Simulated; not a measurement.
# Deformation potentials of LiCN (Pnma) by GW, part 2 of 5

Aim: how the gap of LiCN (Pnma) follows strain, by a semilocal functional, a hybrid and G0W0.

A semilocal functional, HSE06 and G0W0, plane waves, PAW. Known limits of the many-body steps: not at the basis limit; coarse k mesh.

So far. Step 4 (Unstrained: PBE): The gap is direct, at Γ.

**5. Unstrained: G0W0**

Now the one-shot GW correction: screening in the RPA, then the self-energy of the levels asked for. This step takes PAW set soft_1 files.

This step: G0W0 on PBE, plane waves, PAW; PAW set soft_1.

Contents of input.yaml:

```yaml
crystal:
  lattice:
    - [8.73, 0.0, 0.0]
    - [0.0, 3.73, 0.0]
    - [0.0, 0.0, 6.52]
  atoms:
    - { symbol: Li, position: [0.3762844264, 0.25, 0.4764143409] }
    - { symbol: Li, position: [0.6237155736, 0.75, 0.5235856591] }
    - { symbol: Li, position: [0.1237155736, 0.75, 0.9764143409] }
    - { symbol: Li, position: [0.8762844264, 0.25, 0.0235856591] }
    - { symbol: C, position: [0.1940696369, 0.25, 0.2628939568] }
    - { symbol: C, position: [0.8059303631, 0.75, 0.7371060432] }
    - { symbol: C, position: [0.3059303631, 0.75, 0.7628939568] }
    - { symbol: C, position: [0.6940696369, 0.25, 0.2371060432] }
    - { symbol: "N", position: [0.0940850567, 0.25, 0.1422229308] }
    - { symbol: "N", position: [0.9059149433, 0.75, 0.8577770692] }
    - { symbol: "N", position: [0.4059149433, 0.75, 0.6422229308] }
    - { symbol: "N", position: [0.5940850567, 0.25, 0.3577770692] }
kpoints:
  mp_grid: { grid: [2, 4, 2] }
hamiltonian:
  xc: pbe
  pseudopotentials: { kind: paw, paw: { folder: soft_1 } }
scf:
  occupations: { method: fixed }
gw:
  n_empty_bands: 798
  ecut_chi: 140
  qp_bands: [v4, c4]
  qp_kpoints: band_edges
  screening: { model: contour_deformation }
```

The run is started by

```console
$ dft run input.yaml --threads 2 --pin off --max-ram 92160MiB --backend cuda --events-out ev --progress --plain --runs-dir out --devices 1 --max-vram 13GiB
```

Numbers of over 12 decimals in the logs are rounded to 6 here.

What it wrote:

```text
GPUs: using 1 of 1 available (devices: 1).
[...]
GPU FFT provider: cuFFT
GPU libraries: cuBLAS 13.8.2, cuFFT 12.4.0, cuSOLVER 12.3.4
Crystal: 12 atoms, lattice volume = 212.310 Å³
Basis set: ecut = 420 eV, 4125 PW (Γ)
Bands: 36, of which v1, the nominal top of the filled ones, is band 24 counted from 1 (23 counted from 0)
Symmetry: 8 space group operations
[...]
k-points: 12 of 16
[...]
GPU buffer pool allocated for 67500 grid points (all kernels)
[...]
SCF iter   1: F=—  HF=-3366.815565 eV  |F-HF|=—  |Δ(HF+E_count)|=         —  Δρ=8.82e-2  dr2=1.45e1  ethr=3.10e-3  ⟨swp⟩=4.5  Hψ=1591  notcnv=0  defer=64
[...]
SCF iter   9: F=-3361.738066 eV  HF=-3361.738066 eV  |F-HF|=7.31e-9  |Δ(HF+E_count)|=   1.45e-7  Δρ=1.45e-6  dr2=5.52e-9  ethr=2.08e-10  ⟨swp⟩=10.2  Hψ=1838  notcnv=0
SCF 1 converged in 9 iterations: F = -3361.738066 eV  dr2 = 5.52e-9
[...]
6    21     -3.1438   -20.2800     2.6851   -15.3412  0.7939    -5.4664    -5.3976  root *
     6    22     -3.1438   -20.2800     2.6851   -15.3412  0.7939    -5.4664    -5.3976  root *
     6    23     -2.7461   -20.7998     2.9321   -15.6781  0.7929    -4.9987    -4.9357  root *
     6    24     -2.7461   -20.7998     2.9321   -15.6781  0.7929    -4.9987    -4.9357  root *
     6    25      3.3364    -6.3019    -2.9904   -11.0633  0.8410     5.1326     5.1074  root *
     6    26      3.3364    -6.3019    -2.9904   -11.0633  0.8410     5.1326     5.1074  root *
     6    27      4.2686    -7.3304    -3.8555   -13.4802  0.8174     6.6207     6.5629  root *
     6    28      4.2686    -7.3304    -3.8555   -13.4802  0.8174     6.6207     6.5629  root *
[...]
11    25      3.4217    -6.9521    -3.2426   -12.1633  0.8321     5.4238     5.3902  root
    11    26      3.4217    -6.9521    -3.2426   -12.1633  0.8321     5.4238     5.3902  root
    11    27      3.4217    -6.9521    -3.2426   -12.1633  0.8321     5.4238     5.3902  root
    11    28      3.4217    -6.9521    -3.2426   -12.1633  0.8321     5.4238     5.3902  root
[key lines of the parts left out:]
SCF converged after 9 iterations
Free energy (F): -3361.738066 eV
Fermi energy:    -2.661318 eV
```

Elapsed: 43 s, on 1 × NVIDIA H100 80GB HBM3 (shared by 6 runs) with 2 threads of AMD EPYC 7R13 (Zen 3), shared host; peak memory 2.8 GiB.

Numbers from this step:

```yaml
bands_summed: 822
rpa_eps_infinity_on_this_mesh_eigenvalues: 1.791, 1.902, 1.948
plane_waves_in_the_screening_matrix: 811
q_points_in_the_mesh: 16
g0w0_gap_on_the_mesh: 9.468 eV
k_of_the_valence_top: 0, 0, 0
k_of_the_conduction_bottom: 0, 0, 0
starting_gap_on_the_mesh: 5.569 eV
z_at_the_valence_top: 0.7947
z_at_the_conduction_bottom: 0.8435
least_direct_g0w0_gap_on_the_computed_points: 9.468 eV
```

The gap on the mesh goes from 5.57 eV to 9.47 eV, a correction of +3.90 eV. Between the two edge states, bare exchange in place of the xc potential would open the gap by 9.65 eV, and correlation takes back 5.75 eV.

**6. Unstrained: HSE06**

The screened hybrid is the usual rung above semilocal functionals: a quarter of exact exchange, cut off beyond a few ångström.

This step: DFT, HSE06, plane waves, PAW; PAW set soft_1.

Changes to input.yaml since step 5:

```diff
@@ -20,4 +20,15 @@
   mp_grid: { grid: [2, 4, 2] }
+  band_path:
+    path:
+      - [0.0, 0.0, 0.0]
+      - [0.5, 0.0, 0.0]
+      - [0.5, 0.5, 0.0]
+      - [0.0, 0.5, 0.0]
+      - [0.0, 0.0, 0.5]
+      - [0.5, 0.0, 0.5]
+      - [0.5, 0.5, 0.5]
+      - [0.0, 0.5, 0.5]
+    npoints: 1
 hamiltonian:
-  xc: pbe
+  xc: hse06
   pseudopotentials: { kind: paw, paw: { folder: soft_1 } }
@@ -25,7 +36,4 @@
   occupations: { method: fixed }
-gw:
-  n_empty_bands: 798
-  ecut_chi: 140
-  qp_bands: [v4, c4]
-  qp_kpoints: band_edges
-  screening: { model: contour_deformation }
+  n_extra_bands: 8
+output:
+  eigenvalues: true
```

What it wrote:

```text
[...]
GPUs: using 1 of 1 available (devices: 1).
[...]
davidson cushion auto → on  (no smearing: the cushion is to keep the highest requested band from converging to the state above it; pin scf.eigensolver.cushion to override)
[...]
GPU FFT provider: cuFFT
GPU libraries: cuBLAS 13.8.2, cuFFT 12.4.0, cuSOLVER 12.3.4
Crystal: 12 atoms, lattice volume = 212.310 Å³
Basis set: ecut = 420 eV, 4125 PW (Γ)
[...]
Fermi energy:    -3.842652 eV
[...]
--- Band table (eV; the first three rows and the last of 12) ---
  k-point 0: bands = [... 20 lower, -4.4901, -4.1589, -4.0209, -3.8427, 3.3872, 4.5330, 4.7628, 5.2372, ... 4 higher]
  k-point 1: bands = [... 20 lower, -4.1970, -4.1970, -4.0224, -4.0224, 4.1627, 4.1627, 4.9663, 4.9663, ... 4 higher]
  k-point 2: bands = [... 20 lower, -4.3171, -4.0513, -3.9821, -3.8943, 3.7640, 4.0036, 4.3119, 4.7290, ... 4 higher]
  k-point 11: bands = [... 20 lower, -4.0188, -4.0188, -4.0188, -4.0188, 4.0156, 4.0156, 4.0156, 4.0156, ... 4 higher]
[key lines of the parts left out:]
Free energy (F): -3361.436892 eV
```

Wall time 34 s (1 × NVIDIA H100 80GB HBM3 (shared by 6 runs) with 2 threads); peak memory 1.3 GiB.

Numbers from this step:

| Item | Value |
| --- | --- |
| gap | 7.230 eV |
| valence top at | Γ |
| conduction bottom at | Γ |
| least direct gap | 7.230 eV |

The gap stands +1.66 eV against PBE.

**7. Hydrostatic -3.0 %: relaxing the ions**

This step: DFT, PBE, plane waves, PAW; PAW set soft_1.

The cell differs from the one that the last finished run ended in (a 8.730 → 8.468 Å, b 3.730 → 3.618 Å, c 6.520 → 6.324 Å).

Changes to input.yaml since step 6:

```diff
@@ -2,5 +2,5 @@
   lattice:
-    - [8.73, 0.0, 0.0]
-    - [0.0, 3.73, 0.0]
-    - [0.0, 0.0, 6.52]
+    - [8.4681, 0.0, 0.0]
+    - [0.0, 3.6181, 0.0]
+    - [0.0, 0.0, 6.3244]
   atoms:
@@ -19,21 +19,9 @@
 kpoints:
-  mp_grid: { grid: [2, 4, 2] }
-  band_path:
-    path:
-      - [0.0, 0.0, 0.0]
-      - [0.5, 0.0, 0.0]
-      - [0.5, 0.5, 0.0]
-      - [0.0, 0.5, 0.0]
-      - [0.0, 0.0, 0.5]
-      - [0.5, 0.0, 0.5]
-      - [0.5, 0.5, 0.5]
-      - [0.0, 0.5, 0.5]
-    npoints: 1
+  mp_grid: { grid: [2, 6, 4] }
 hamiltonian:
-  xc: hse06
+  xc: pbe
   pseudopotentials: { kind: paw, paw: { folder: soft_1 } }
 scf:
-  occupations: { method: fixed }
-  n_extra_bands: 8
-output:
-  eigenvalues: true
+  occupations: { method: fermi_dirac, width: 0.02 }
+relax:
+  f_tol: 0.01
```

What it wrote:

```text
GPUs: using 1 of 1 available (devices: 1).
[...]
GPU FFT provider: cuFFT
GPU libraries: cuBLAS 13.8.2, cuFFT 12.4.0, cuSOLVER 12.3.4
Crystal: 12 atoms, lattice volume = 193.770 Å³
Basis set: ecut = 420 eV, 3745 PW (Γ), exchange–correlation on 120×50×90 points (8 copies of the dense FFT grid, shifted against one another)
Bands: 36, of which v1, the nominal top of the filled ones, is band 24 counted from 1 (23 counted from 0)
[...]
- { symbol: Li, position: [0.871289, 0.250000, -0.000161512] }
    - { symbol: C, position: [0.176254, 0.250000, 0.296709] }
    - { symbol: C, position: [0.823746, 0.750000, 0.703291] }
    - { symbol: C, position: [0.323746, 0.750000, 0.796709] }
    - { symbol: C, position: [0.676254, 0.250000, 0.203291] }
    - { symbol: N, position: [0.076955, 0.250000, 0.167090] }
    - { symbol: N, position: [0.923045, 0.750000, 0.832910] }
    - { symbol: N, position: [0.423045, 0.750000, 0.667090] }
    - { symbol: N, position: [0.576955, 0.250000, 0.332910] }
[key lines of the parts left out:]
SCF converged after 5 iterations
Free energy (F): -3361.654545 eV
Fermi energy:    0.508123 eV
```

The job ended after 13 s (1 × NVIDIA H100 80GB HBM3 (shared by 6 runs) with 2 threads; peak memory 0.96 GiB; 12 s of CPU time).

The steps of the relaxation:

| step | energy less that of the first step (eV) | largest force component (eV/Å) |
| --- | --- | --- |
| 1 | 0.0000 | 2.8771 |
| 2 | -0.2717 | 0.0960 |
| 3 | -0.2957 | 0.1526 |
| 4 | -0.3290 | 0.2540 |
| 5 | -0.3330 | 0.0706 |
| 6 | -0.3335 | 0.0160 |
| 7 | -0.3336 | 0.0033 |

The run keeps the 8 symmetry operations that it works with, so distortions that break them were not tested.

The atoms that moved most (Å):

| atom | dx | dy | dz | length |
| --- | --- | --- | --- | --- |
| C6 | 0.151 | 0.000 | -0.214 | 0.262 |
| C7 | 0.151 | 0.000 | 0.214 | 0.262 |
| C8 | -0.151 | 0.000 | -0.214 | 0.262 |
| C5 | -0.151 | 0.000 | 0.214 | 0.262 |
| N11 | 0.145 | 0.000 | 0.157 | 0.214 |
| N9 | -0.145 | 0.000 | 0.157 | 0.214 |
| N10 | 0.145 | 0.000 | -0.157 | 0.214 |
| N12 | -0.145 | 0.000 | -0.157 | 0.214 |

Final coordinates:

```cif
data_structure
_symmetry_space_group_name_H-M 'P 1'
_symmetry_Int_Tables_number 1
_cell_length_a 8.4681
_cell_length_b 3.6181
_cell_length_c 6.3244
_cell_angle_alpha 90.000
_cell_angle_beta 90.000
_cell_angle_gamma 90.000
_cell_volume 193.77
loop_
_atom_site_label
_atom_site_type_symbol
_atom_site_fract_x
_atom_site_fract_y
_atom_site_fract_z
_atom_site_occupancy
Li1 Li 0.37129 0.25000 0.50016 1
Li2 Li 0.62871 0.75000 0.49984 1
Li3 Li 0.12871 0.75000 0.00016 1
Li4 Li 0.87129 0.25000 0.99984 1
C5 C 0.17625 0.25000 0.29671 1
C6 C 0.82375 0.75000 0.70329 1
C7 C 0.32375 0.75000 0.79671 1
C8 C 0.67625 0.25000 0.20329 1
N9 N 0.07696 0.25000 0.16709 1
N10 N 0.92304 0.75000 0.83291 1
N11 N 0.42304 0.75000 0.66709 1
N12 N 0.57696 0.25000 0.33291 1
```

**8. Hydrostatic -3.0 %: PBE**

Contents of input.yaml:

```yaml
crystal:
  lattice:
    - [8.4681, 0.0, 0.0]
    - [0.0, 3.6181, 0.0]
    - [0.0, 0.0, 6.3244]
  atoms:
    - { symbol: Li, position: [0.3712894774, 0.25, 0.5001615116] }
    - { symbol: Li, position: [0.6287105226, 0.75, 0.4998384884] }
    - { symbol: Li, position: [0.1287105226, 0.75, 1.0001615116] }
    - { symbol: Li, position: [0.8712894774, 0.25, -0.0001615116] }
    - { symbol: C, position: [0.1762544342, 0.25, 0.2967090472] }
    - { symbol: C, position: [0.8237455658, 0.75, 0.7032909528] }
    - { symbol: C, position: [0.3237455658, 0.75, 0.7967090472] }
    - { symbol: C, position: [0.6762544342, 0.25, 0.2032909528] }
    - { symbol: "N", position: [0.0769551561, 0.25, 0.1670899744] }
    - { symbol: "N", position: [0.9230448439, 0.75, 0.8329100256] }
    - { symbol: "N", position: [0.4230448439, 0.75, 0.6670899744] }
    - { symbol: "N", position: [0.5769551561, 0.25, 0.3329100256] }
kpoints:
  mp_grid: { grid: [4, 6, 4] }
  band_path:
    path:
      - [0.0, 0.0, 0.0]
      - [0.5, 0.0, 0.0]
      - [0.5, 0.5, 0.0]
      - [0.0, 0.5, 0.0]
      - [0.0, 0.0, 0.5]
      - [0.5, 0.0, 0.5]
      - [0.5, 0.5, 0.5]
      - [0.0, 0.5, 0.5]
    npoints: 1
hamiltonian:
  xc: pbe
  pseudopotentials: { kind: paw, paw: { folder: soft_1 } }
scf:
  occupations: { method: fermi_dirac, width: 0.02 }
  n_extra_bands: 8
output:
  eigenvalues: true
  forces: true
  stress: true
```

What it wrote:

```text
[...]
GPUs: using 1 of 1 available (devices: 1).
[...]
GPU FFT provider: cuFFT
GPU libraries: cuBLAS 13.8.2, cuFFT 12.4.0, cuSOLVER 12.3.4
Crystal: 12 atoms, lattice volume = 193.770 Å³
Basis set: ecut = 420 eV, 3745 PW (Γ), exchange–correlation on 120×50×90 points (8 copies of the dense FFT grid, shifted against one another)
[...]
k-point 0: bands = [... 20 lower, -3.0570, -2.5135, -2.3149, -2.3026, 3.2026, 4.5819, 4.6146, 4.8716, ... 4 higher]
  k-point 1: bands = [... 20 lower, -2.9001, -2.5130, -2.3708, -2.3593, 3.4284, 4.6146, 4.6862, 4.7070, ... 4 higher]
  k-point 2: bands = [... 20 lower, -2.6242, -2.6242, -2.4281, -2.4281, 4.0069, 4.0069, 4.8777, 4.8777, ... 4 higher]
  k-point 35: bands = [... 20 lower, -2.3272, -2.3272, -2.3272, -2.3272, 3.7414, 3.7414, 3.7414, 3.7414, ... 4 higher]
[key lines of the parts left out:]
SCF converged after 8 iterations
Free energy (F): -3361.654497 eV
Fermi energy:    0.513753 eV
P = ⅓ Tr σ = 1.1714 GPa (11.714 kbar)
```

The job ended after 12 s (1 × NVIDIA H100 80GB HBM3 (shared by 6 runs) with 2 threads; peak memory 0.94 GiB; 10 s of CPU time).

Numbers from this step:

```
pressure             : 1.171 GPa
gap                  : 5.440 eV
valence top at       : T
conduction bottom at : Γ
least direct gap     : 5.505 eV
```

The gap is indirect, with the least direct gap 0.07 eV higher.

**9. Hydrostatic -3.0 %: G0W0**

This step: G0W0 on PBE, plane waves, PAW; PAW set soft_1.

input.yaml, the sections that differ from step 8:

```yaml
kpoints:
  mp_grid: { grid: [2, 4, 2] }
scf:
  occupations: { method: fixed }
gw:
  n_empty_bands: 798
  ecut_chi: 140
  qp_bands: [v4, c4]
  qp_kpoints: band_edges
  screening: { model: contour_deformation }
# crystal, hamiltonian: as in step 8
# output: removed
```

What it wrote:

```text
GPUs: using 1 of 1 available (devices: 1).
[...]
GPU FFT provider: cuFFT
GPU libraries: cuBLAS 13.8.2, cuFFT 12.4.0, cuSOLVER 12.3.4
Crystal: 12 atoms, lattice volume = 193.770 Å³
Basis set: ecut = 420 eV, 3745 PW (Γ)
Bands: 36, of which v1, the nominal top of the filled ones, is band 24 counted from 1 (23 counted from 0)
Symmetry: 8 space group operations
[...]
k-points: 12 of 16
[...]
0    28      4.8717    -7.5156    -3.7922   -13.5180  0.8160     7.1358     7.0818  root
[...]
11    25      3.7414    -6.9831    -3.2984   -12.1560  0.8305     5.6462     5.6159  root
    11    26      3.7414    -6.9831    -3.2984   -12.1560  0.8305     5.6462     5.6159  root
    11    27      3.7414    -6.9831    -3.2984   -12.1560  0.8305     5.6462     5.6159  root
    11    28      3.7414    -6.9831    -3.2984   -12.1560  0.8305     5.6462     5.6159  root
[key lines of the parts left out:]
SCF converged after 8 iterations
Free energy (F): -3361.654553 eV
Fermi energy:    -2.237343 eV
```

Elapsed: 27 s, on 1 × NVIDIA H100 80GB HBM3 (shared by 6 runs) with 2 threads; peak memory 2.6 GiB; 44 s of CPU time.

This step gave:

| Item | Value |
| --- | --- |
| bands summed | 822 |
| RPA ε∞ on this mesh (eigenvalues) | 1.865, 2.011, 2.040 |
| plane waves in the screening matrix | 743 |
| G0W0 gap on the mesh | 9.198 eV |
| k of the valence top | 0, -0.5, -0.5 |
| k of the conduction bottom | 0, 0, 0 |
| starting gap on the mesh | 5.440 eV |
| least direct G0W0 gap on the computed points | 9.264 eV |

The gap on the mesh goes from 5.44 eV to 9.20 eV, a correction of +3.76 eV. Between the two edge states, bare exchange in place of the xc potential would open the gap by 9.66 eV, and correlation takes back 5.91 eV.

**10. Hydrostatic -3.0 %: HSE06**

This step: DFT, HSE06, plane waves, PAW; PAW set soft_1.

Changes to input.yaml since step 9:

```diff
@@ -20,4 +20,15 @@
   mp_grid: { grid: [2, 4, 2] }
+  band_path:
+    path:
+      - [0.0, 0.0, 0.0]
+      - [0.5, 0.0, 0.0]
+      - [0.5, 0.5, 0.0]
+      - [0.0, 0.5, 0.0]
+      - [0.0, 0.0, 0.5]
+      - [0.5, 0.0, 0.5]
+      - [0.5, 0.5, 0.5]
+      - [0.0, 0.5, 0.5]
+    npoints: 1
 hamiltonian:
-  xc: pbe
+  xc: hse06
   pseudopotentials: { kind: paw, paw: { folder: soft_1 } }
@@ -25,7 +36,8 @@
   occupations: { method: fixed }
-gw:
-  n_empty_bands: 798
-  ecut_chi: 140
-  qp_bands: [v4, c4]
-  qp_kpoints: band_edges
-  screening: { model: contour_deformation }
+  n_extra_bands: 8
+output:
+  eigenvalues: true
+  write_density: true
+  write_potential: true
+  elf: true
+  volumetric_format: npy
```

What it wrote:

```text
[...]
GPUs: using 1 of 1 available (devices: 1).
[...]
GPU FFT provider: cuFFT
GPU libraries: cuBLAS 13.8.2, cuFFT 12.4.0, cuSOLVER 12.3.4
Crystal: 12 atoms, lattice volume = 193.770 Å³
Basis set: ecut = 420 eV, 3745 PW (Γ)
Bands: 32, of which v1, the nominal top of the filled ones, is band 24 counted from 1 (23 counted from 0)
Symmetry: 8 space group operations
[...]
k-points: 12 of 16
[...]
Fermi energy:    -3.430035 eV
[...]
--- Band table (eV; the first three rows and the last of 12) ---
  k-point 0: bands = [... 20 lower, -4.0060, -3.7467, -3.4992, -3.4751, 3.6612, 5.1785, 5.3955, 5.6323, ... 4 higher]
  k-point 1: bands = [... 20 lower, -3.7876, -3.7876, -3.6333, -3.6333, 4.5966, 4.5966, 5.6815, 5.6815, ... 4 higher]
  k-point 2: bands = [... 20 lower, -3.8999, -3.5673, -3.5314, -3.4300, 4.0872, 4.4476, 4.7464, 5.3016, ... 4 higher]
  k-point 11: bands = [... 20 lower, -3.5346, -3.5346, -3.5346, -3.5346, 4.3209, 4.3209, 4.3209, 4.3209, ... 4 higher]
[key lines of the parts left out:]
Free energy (F): -3361.375624 eV
```

Elapsed: 23 s, on 1 × NVIDIA H100 80GB HBM3 (shared by 6 runs) with 2 threads; peak memory 1.2 GiB; 25 s of CPU time.

This step gave:

```yaml
gap: 7.091 eV
valence_top_at: k = (0.000, 0.250, 0.000)
conduction_bottom_at: Γ
least_direct_gap: 7.136 eV
```

The gap stands +1.65 eV against PBE, and the valence top moves to (0.000, 0.250, 0.000).

[end of part 2 of 5]

[Paths, hosts, dates, memory and timing lines, banners, echoed tables and standing remarks are left out of the program output.]

[Logs are printed without paths, hosts, clocks, repeated set-up lines and the standing remarks that a program may print on its own settings, such as how far it seeks lower states.]

[Runs of the session that timed out or met a known fault of the program may be left out.]

[Cells called generated may have been cut or substituted from an entry of the Crystallography Open Database or the Materials Project.]

[Hosts, paths, dates, database ids (printed as entryN), source tags and the programs' standing remarks are cut or masked in the printed files.]
